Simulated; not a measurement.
# Band gap of Si2MoN4 (MoSi2N4 type monolayer) from density functionals to GW, part 2 of 2

Aim: the gap of Si2MoN4 (MoSi2N4 type monolayer) at several levels of theory on one structure, with the time that each takes.

Density functionals, hybrids and G0W0, plane waves, PAW. Known limits of the many-body steps: finite bands, screening cutoff and k mesh; no spin-orbit coupling in G0W0; screening cutoff under 40 eV in some runs.

So far. Step 3 (PBEsol+SOC on the 9×9×1 mesh): Over mesh and listed points the gap is 1.776 eV, from k = Γ to k = (0.333, 0.333, 0.000). The least direct gap found is 2.078 eV, at k = (0.333, 0.333, 0.000). PBEsol+SOC against PBEsol: 1.776 − 1.779 = −0.003 eV, with the same mesh, set of files (read in its fully relativistic form for the spin-orbit run) and cutoff, and both edges at the same k points.

## (5) G0W0@PBEsol, 9×9×1 mesh, 316 empty bands, screening to 65 eV, PAW set soft_1 files

G0W0 replaces the xc potential by a self-energy built once from the orbitals of the start. Levels are corrected in the window of bands that the input names, at points of the mesh.

This step: G0W0 on PBEsol, plane waves, PAW; PAW set soft_1.

input.yaml

```yaml
crystal:
  lattice:
    - [2.8780340229, 0.0, 0.0]
    - [-1.4390170115, 2.4924505768, 0.0]
    - [0.0, 0.0, 37.1]
  atoms:
    - { symbol: Mo, position: [0.0, 0.0, 0.5] }
    - { symbol: "N", position: [0.3333333333, 0.6666666667, 0.5332612056] }
    - { symbol: "N", position: [0.3333333333, 0.6666666667, 0.4667387944] }
    - { symbol: Si, position: [0.3333333333, 0.6666666667, 0.5800318078] }
    - { symbol: Si, position: [0.3333333333, 0.6666666667, 0.4199681922] }
    - { symbol: "N", position: [0.6666666667, 0.3333333333, 0.593824925] }
    - { symbol: "N", position: [0.6666666667, 0.3333333333, 0.406175075] }
  periodic: [true, true, false]
kpoints:
  mp_grid: { grid: [9, 9, 1] }
hamiltonian:
  xc: pbesol
  pseudopotentials: { kind: paw, paw: { folder: soft_1 }, xc_functional: pbe }
scf:
  occupations: { method: fixed }
  convergence: { dr2_threshold: 1.0e-10 }
gw:
  n_empty_bands: 316
  ecut_chi: 65.0
  qp_bands: [v2, c2]
  qp_kpoints: band_edges
  screening: { model: contour_deformation }
```

Run with:

```sh
$ dft run input.yaml --threads 2 --pin off --max-ram 92160MiB --backend cuda --events-out ev --progress --plain --runs-dir out --devices 1 --max-vram 13GiB
```

Numbers of over 12 decimals in the logs are rounded to 6 here.

Output:

```text
GPUs: using 1 of 1 available (devices: 1).
[...]
GPU FFT provider: cuFFT
GPU libraries: cuBLAS 13.8.2, cuFFT 12.4.0, cuSOLVER 12.3.4
Crystal: 7 atoms, lattice volume = 266.132 Å³
Basis set: ecut = 420 eV, 5223 PW (Γ)
Bands: 28, of which v1, the nominal top of the filled ones, is band 21 counted from 1 (20 counted from 0)
Symmetry: 12 space group operations
[...]
k-points: 12 of 81 (time reversal used)
[...]
1    23     -2.6003   -15.3018    -3.8855   -20.3526  0.7537    -1.4031    -1.4350  root
[...]
11    20     -7.6990   -21.0090     3.2692   -17.2421  0.7589    -8.2015    -8.1966  root
    11    21     -5.7792   -20.8284     1.0468   -20.0292  0.7631    -5.5323    -5.5315  root
    11    22     -3.6343   -17.2570    -3.2184   -21.5794  0.7586    -2.5081    -2.5304  root
    11    23     -1.2158   -15.9685    -5.1106   -22.2393  0.7325    -0.0050    -0.0556  root
[key lines of the parts left out:]
SCF converged after 14 iterations
Free energy (F): -7661.928161 eV
Fermi energy:    -5.413281 eV
```

Run time: 60 s. Hardware: 1 × NVIDIA H100 80GB HBM3 (shared by 6 runs) with 2 threads of AMD EPYC 7R13 (Zen 3), shared host; peak memory 1.7 GiB; 100 s of CPU time.

Numbers from this step:

```
bands summed                                    : 337
plane waves in the screening matrix             : 283
G0W0 gap over the corrected points              : 2.697 eV
k of the valence top                            : 0, 0, 0
k of the conduction bottom                      : 0.3333, 0.3333, 0
starting gap on the mesh                        : 1.779 eV
Z at the valence top                            : 0.7621
Z at the conduction bottom                      : 0.7586
least direct G0W0 gap over the corrected points : 3.001 eV
```

Over 9 of 12 irreducible mesh points the G0W0 gap is 2.697 eV, from k = Γ to k = (0.333, 0.333, 0.000). The PBEsol gap of this run on the mesh is 1.779 eV. The two states that bound the G0W0 gap lie that far apart at the start, so the correction of the gap is 2.697 − 1.779 = +0.918 eV.

## (6) Gap and time by level

Each gap is the least one over the points named; times are wall times on shared hosts, not benchmarks. A G0W0 time includes the run's own self-consistent start. Runs with listed points see these and the mesh alone, so an edge that moves elsewhere is missed. Rows marked * are further runs, not shown as steps, whose inputs differ from the G0W0 step on the same start in the columns given; solver thresholds can differ too.

| level | mesh | files, cutoff | bands summed, screening | points | gap (eV) | valence top | conduction bottom | least direct gap (eV) | time |
| --- | --- | --- | --- | --- | --- | --- | --- | --- | --- |
| PBEsol | 9×9×1 | soft_1 PAW, 420 eV | - | mesh and path | 1.779 | Γ | (0.333, 0.333, 0.000) | 2.145 | 7 s |
| PBEsol+SOC | 9×9×1 | soft_1 PAW, 420 eV | - | mesh and listed points | 1.776 | Γ | (0.333, 0.333, 0.000) | 2.078 | 9.8 s |
| HSE06 | 9×9×1 | soft_1 PAW, 420 eV | - | mesh and listed points | 2.344 | Γ | (0.333, 0.333, 0.000) | 2.637 | 28 s |
| G0W0@PBEsol* | 9×9×1 | soft_1 PAW, 420 eV | 151, 36 eV | 9 of 12 irreducible mesh points | 2.753 | Γ | (0.333, 0.333, 0.000) | 3.030 | 23 s |
| G0W0@PBEsol | 9×9×1 | soft_1 PAW, 420 eV | 337, 65 eV | 9 of 12 irreducible mesh points | 2.697 | Γ | (0.333, 0.333, 0.000) | 3.001 | 60 s |

## (7) What came out

| Quantity | Value |
| --- | --- |
| PBEsol, over mesh and path | 1.779 eV |
| PBEsol+SOC, over mesh and listed points | 1.776 eV |
| HSE06, over mesh and listed points | 2.344 eV |
| G0W0@PBEsol (337 bands, 9×9×1), over 9 of 12 irreducible mesh points | 2.697 eV |
| known limits | finite bands, screening cutoff and k mesh; no spin-orbit coupling in G0W0; screening cutoff under 40 eV in some runs |

The rows run from 1.776 eV (PBEsol+SOC) to 2.753 eV (G0W0@PBEsol (151 bands, 9×9×1)). They differ in bands and screening cutoff of G0W0 and the points over which the gap was sought as well as in level, so only pairs that share these are like for like. PBEsol+SOC against PBEsol: 1.776 − 1.779 = −0.003 eV, with the same mesh, set of files (read in its fully relativistic form for the spin-orbit run) and cutoff, and both edges at the same k points. The spin-orbit run sees mesh and listed points alone, so its gap is an upper bound: the coupling can move an edge off these points, the more so as this crystal has no centre of inversion, and the change over the zone, its sign included where it is small, is not known. HSE06 against PBEsol: 2.344 − 1.779 = +0.565 eV, with the same mesh, files and cutoff, and both edges at the same k points. G0W0@PBEsol (337 bands, 9×9×1) moves the gap of its own start on the mesh by 2.697 − 1.779 = +0.918 eV, between the same two levels. Both edges that PBEsol shows over mesh and path lie at k points where levels were corrected. Levels at other points were not corrected, so a lower G0W0 gap elsewhere in the zone is not ruled out. What spin-orbit coupling does to the G0W0 levels was not computed, so no sum with the G0W0 gap is formed. For G0W0@PBEsol: from 151 bands and 36 eV to 337 bands and 65 eV the gap moves by 2.697 − 2.753 = −0.056 eV; bands and screening cutoff rise together, so their parts are not told apart. Two runs can't test a law of convergence, so the limit is not known. The G0W0 runs are scalar-relativistic. No pair of G0W0 runs that differ in the mesh alone is shown (9×9×1 is a supercell whose nearest images lie 26 Å apart), so the error from the mesh is not known here. G0W0 is shown with one set of atomic data (soft_1 PAW), so the error from the files is not known here. A screening cutoff under 40 eV is crude: G0W0@PBEsol with 151 bands at 36 eV.

[Paths, hosts, dates, memory and timing lines, banners, echoed tables and standing remarks are left out of the program output.]

[Logs are printed without paths, hosts, clocks, repeated set-up lines and the standing remarks that a program may print on its own settings, such as how far it seeks lower states.]

[Runs of the session that timed out or met a known fault of the program may be left out.]

[Cells called generated may have been cut or substituted from an entry of the Crystallography Open Database or the Materials Project.]

[Hosts, paths, dates, database ids (printed as entryN), source tags and the programs' standing remarks are cut or masked in the printed files.]
